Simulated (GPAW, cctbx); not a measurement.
# Bonding in SrHfO3 as X-rays see it

Aim: compute the bonding part of the density of SrHfO3, find which reflections carry it, and see how it biases an ordinary refinement.

The structure was built from the perovskite structure type, with a starting volume within about 10 % of a database entry's, and then relaxed; it need not be the stable form. All numbers below are calculated.

## Step 1: Relax the structure

The density hangs on the geometry, so cell and atoms are relaxed first, with the symmetry held. The cutoff is set higher than for the density because stress converges slowly with plane waves.

Settings: GPAW 26.7.0, PBE, 900 eV, 4×4×4 k-points, Fermi–Dirac width 0.05 eV, BFGS to 0.03 eV/Å.

```text
cell
1.0
     4.078130766    0.000000000    0.000000000
     0.000000000    4.078130766    0.000000000
     0.000000000    0.000000000    4.078130766
Sr Hf O
1 1 3
Direct
0.000000000 0.000000000 0.000000000
0.500000000 0.500000000 0.500000000
0.000000000 0.500000000 0.500000000
0.500000000 0.000000000 0.500000000
0.500000000 0.500000000 0.000000000
```

```console
$ OMP_NUM_THREADS=1 mpirun -n 4 gpaw python run.py > gpaw.log
```

```text
BFGS:    0      -41.180517        0.897941
BFGS:    1      -41.212613        0.771086
BFGS:    2      -41.306809        0.046709
BFGS:    3      -41.307190        0.002645
cell  4.1570 4.1570 4.1570  90.00 90.00 90.00
volume 71.838 A^3, largest force 0.000 eV/A, largest stress 0.03 GPa
```

After 3 steps the volume has changed by +5.9 % and the energy by -0.127 eV; the largest stress left is 0.03 GPa. It took 34 s on 4 cores of Arm Neoverse V1 (shared host), peak memory 0.86 GiB.

Relaxed structure: Pm-3m (no. 221), a = 4.1570 Å, b = 4.1570 Å, c = 4.1570 Å, α = 90.00°, β = 90.00°, γ = 90.00°.

| atom | mult. | x | y | z |
| --- | --- | --- | --- | --- |
| Hf1 | 1 | 1/2 | 1/2 | 1/2 |
| Sr1 | 1 | 0 | 0 | 0 |
| O1 | 3 | 0 | 1/2 | 1/2 |

## Step 2: Density and charge transfer

X-rays see the whole electron density, so the PAW density is rebuilt with its core regions. Subtracting spherical free atoms from the same code cancels the cores and leaves the deformation density Δρ, the part due to bonding.

Settings: PBE, 550 eV, 5×5×5 k-points, Fermi–Dirac width 0.05 eV; primitive cell of 5 atoms.

```console
$ OMP_NUM_THREADS=1 mpirun -n 4 gpaw python run.py > gpaw.log
```

```text
|iter:   1|       0s |  -45.382579 | -0.10 |       |
|iter:   2|       0s |  -44.019206 | -1.47 | -0.87 |
|iter:   3|       1s |  -40.719923 | -0.22 | -0.93 |
...
|iter:   7|       2s |  -40.735171c| -5.38 | -3.18 |
|iter:   8|       3s |  -40.735177c| -6.54 | -3.84 |
|iter:   9|       3s |  -40.735177c| -7.97c| -4.75c|
```

```text
grid (48, 48, 48)  electrons 134.000  moved by bonding 1.516 e
deformation density beyond 0.5 A of the nuclei: max 0.286, min -0.132 e/A^3
atom        x       y       z   Voronoi charge  moment
Hf1    0.5000  0.5000  0.5000      0.536       0.00
Sr2    0.0000  0.0000  0.0000      0.354       0.00
O 3    0.0000  0.5000  0.5000     -0.297       0.00
O 4    0.5000  0.0000  0.5000     -0.296       0.00
O 5    0.5000  0.5000  0.0000     -0.296       0.00
mean inner potential of superposed free atoms 20.934 V
total magnetic moment 0.000 muB
```

Deformation density in a plane through the shortest contact of the Hf atom at the origin, in 0.01 e/Å³ (clipped at ±99); x from -1.6 to 3.7 Å, y from 2.4 down to -2.4 Å:

```text
 -3  -1   5  13   .   .  14   6  -1  -3  -4  -4  -3   0   6  15
 -3  -1   6  10   .   .  10   6   0  -3  -4  -4  -3   0   6   8
 -3  -2   4  12  24  25  13   4  -1  -3  -3  -3  -3  -1   5  15
 -1  -2  -2   4  12  12   4  -2  -2  -1   0   0  -1  -2  -2   5
  6   0  -7  -9  -1  -1  -9  -7  -1   6   6   6   5  -2  -8  -8
 18   9  -5  -4   .   .  -3  -6   8  18   .   .  17   6  -6  -3
 26  15   0   6   .   .   5   0  14  28   .   .  28  13   1   4
 18   9  -5  -4   .   .  -3  -6   8  18   .   .  17   6  -6  -3
  6   0  -7  -9  -1  -1  -9  -7  -1   6   6   6   5  -2  -8  -8
 -1  -2  -2   4  12  12   4  -2  -2  -1   0   0  -1  -2  -2   5
 -3  -2   4  12  24  25  13   4  -1  -3  -3  -3  -3  -1   5  15
 -3  -1   6  10   .   .  10   6   0  -3  -4  -4  -3   0   6   8
 -3  -1   5  13   .   .  14   6  -1  -3  -4  -4  -3   0   6  15
```

Atoms in or within 0.15 Å of the plane: Hf (0.0, 0.0), O (2.1, 0.0), O (0.0, 2.1), O (0.0, -2.1) Å. Dots mark points within about 0.45 Å of a nucleus; large values next to them are atomic features.

O gains most (-0.30 e) and Hf loses most (+0.54 e); O is the most electronegative element, but the order of the others doesn't follow electronegativity. Such charges fall far short of formal ones, since overlapping free atoms already put density on their neighbours. Along the shortest contact from the Hf atom at the map's origin, Hf–O at 2.08 Å, Δρ is +0.05 e/Å³ at the midpoint and highest, +0.28, 1.53 Å from Hf (points within 0.5 Å of a nucleus left out): little sits at the middle, as in a polar contact, whose build-up shifts to the more electronegative atom. At the midpoints of other shortest contacts it is -0.01 (Sr–O, 2.94 Å) and -0.04 (O–O, 2.94 Å) e/Å³. Point values carry grid noise of about 0.01 e/Å³. The run needed 9 iterations, 9.8 s.

## Step 3: From the density to structure factors

The Fourier components of Δρ, added to those of the free atoms, give the static X-ray structure factors; the Mott–Bethe relation turns them into the Fourier components V of the potential that fast electrons feel.

```text
static structure factors of the conventional cell: F in electrons, V (Mott-Bethe) in volts
   h  k  l      d  |F| table  |F| free   |F| DFT   change   |V| free  |V| DFT  change %
   0  1  0  4.1570    39.833    39.735    39.979    0.245     2.498    2.228    -10.8
   0  1  1  2.9394    88.060    88.069    87.655   -0.414     7.680    7.908      3.0
   1  1  1  2.4000    14.201    14.237    13.245   -0.993     1.557    1.193    -23.4
   0  2  0  2.0785   101.243   101.022   101.722    0.699     9.090    8.898     -2.1
   0  2  1  1.8591    33.606    33.455    33.635    0.180     1.884    1.845     -2.1
   1  2  1  1.6971    76.367    76.254    76.166   -0.088     4.731    4.747      0.3
   0  2  2  1.4697    86.638    86.539    86.574    0.035     6.541    6.537     -0.1
   1  2  2  1.3857    29.764    29.666    29.632   -0.034     1.511    1.515      0.3
   0  3  0  1.3857    29.764    29.666    29.997    0.331     1.511    1.471     -2.7
   0  3  1  1.3146    68.810    68.734    68.900    0.165     3.668    3.650     -0.5
   1  3  1  1.2534    16.171    16.074    16.216    0.142     0.609    0.623      2.3
   2  2  2  1.2000    77.354    77.318    77.218   -0.100     5.208    5.217      0.2
   0  3  2  1.1529    26.906    26.863    26.963    0.100     1.284    1.275     -0.7
   1  3  2  1.1110    63.326    63.240    63.239   -0.001     3.053    3.053      0.0
```

The largest X-ray change is -0.99 e on 111, 7.0 % of |F|. For electrons V goes as (Z − F)/g², so a change of F counts against Z − F, which is small at low angle and wherever the atoms' terms cancel: |V| of 111 moves by -23.4 % (1.56 to 1.19 V) against -7.0 % in |F|. The tabulated Hartree–Fock atoms differ from the free DFT atoms by up to 0.22 e, so the choice of reference atom matters too.

## Step 4: Which functional?

The same geometry is run with other functionals, to see whether the bonding signal is larger than the spread between approximations. Free atoms are LDA for LDA and PBE otherwise. Any other changed setting is in the row's label.

```
   run  ΔF 111 (e)  ΔF 020 (e)  ΔF 011 (e)  q(O) (e)  moved (e)   time
   PBE      -0.993      +0.699      -0.414    -0.296      1.516  9.8 s
   LDA      -0.938      +0.647      -0.404    -0.288      1.439  9.3 s
revPBE      -1.017      +0.723      -0.414    -0.300      1.558   10 s
```

At the base's settings ΔF(111) spans -1.017 to -0.938 e, a spread of 8 % of the PBE value; over the three listed reflections the spread is at most 11 %, so sign and size hold across the functionals. Times are from shared hosts.

## Step 5: What a spherical-atom refinement makes of it

Routine crystallography fits spherical atoms. To see the bias, intensities are simulated from tabulated atoms plus the DFT change ΔF, so that bonding alone can misfit (2468 reflections of the full sphere, merged to the counts below, to 0.5 Å, 1 % proportional noise plus counting noise, assumed isotropic U as listed, Δρ smeared by the mean U) and refined with cctbx over different ranges.

```csv
range,data,R1,GooF,U Hf1 (true 0.004),U Sr1 (true 0.0051),U O1 (true 0.0082),largest shift (Å),"Δρ max, min (e/Å³)"
all data,90,0.0023,1.58,0.0040,0.0051,0.0082,0.0000,"0.27, -0.15"
"low resolution, d > 0.84",24,0.0030,2.67,0.0041,0.0052,0.0086,0.0000,"0.21, -0.10"
"high order, d < 0.75",57,0.0017,0.96,0.0040,0.0051,0.0082,0.0000,"0.09, -0.08"
"occupancies free, d > 0.7",39,0.0025,1.96,0.0041,0.0052,0.0093,0.0000,"0.15, -0.11"
```

With all data GooF is 1.58, so the misfit of spherical atoms stands above the noise; the top residual peak lies 0.38 Å from O and 1.70 Å from Hf. No U is off by more than 3 s.u. at low resolution. Symmetry fixes every coordinate, so the shifts are zero by construction. With Hf1 held at 1 and the scale free, the other occupancies refine to Sr1 1.002(0.002) and O1 1.026(0.009), within three s.u. of full.

## Step 6: Answer

Bonding moves 1.52 e in the primitive cell of SrHfO3 and changes the structure factors of the conventional cell in the table above by at most 0.99 e (111, 7.0 %). The shortest bond, Hf–O, has Δρ = +0.05 e/Å³ at its midpoint, low for a shared bond; with the charge transfer this is a polar contact. At the base's settings ΔF(111) spans -1.017 to -0.938 e, a spread of 8 % of the PBE value; over the three listed reflections the spread is at most 11 %, so sign and size hold across the functionals. With all data GooF is 1.58, so the misfit of spherical atoms stands above the noise. Limits: static density, frozen cores, no spin–orbit coupling.

[Outputs are excerpts: Python notices, other lines and further rows are left out; steps that failed or that the build refused (PBEsol, TPSS) are not shown.]

[Logs are printed without paths, hosts, clocks, repeated set-up lines and the standing remarks that a program may print on its own settings, such as how far it seeks lower states.]
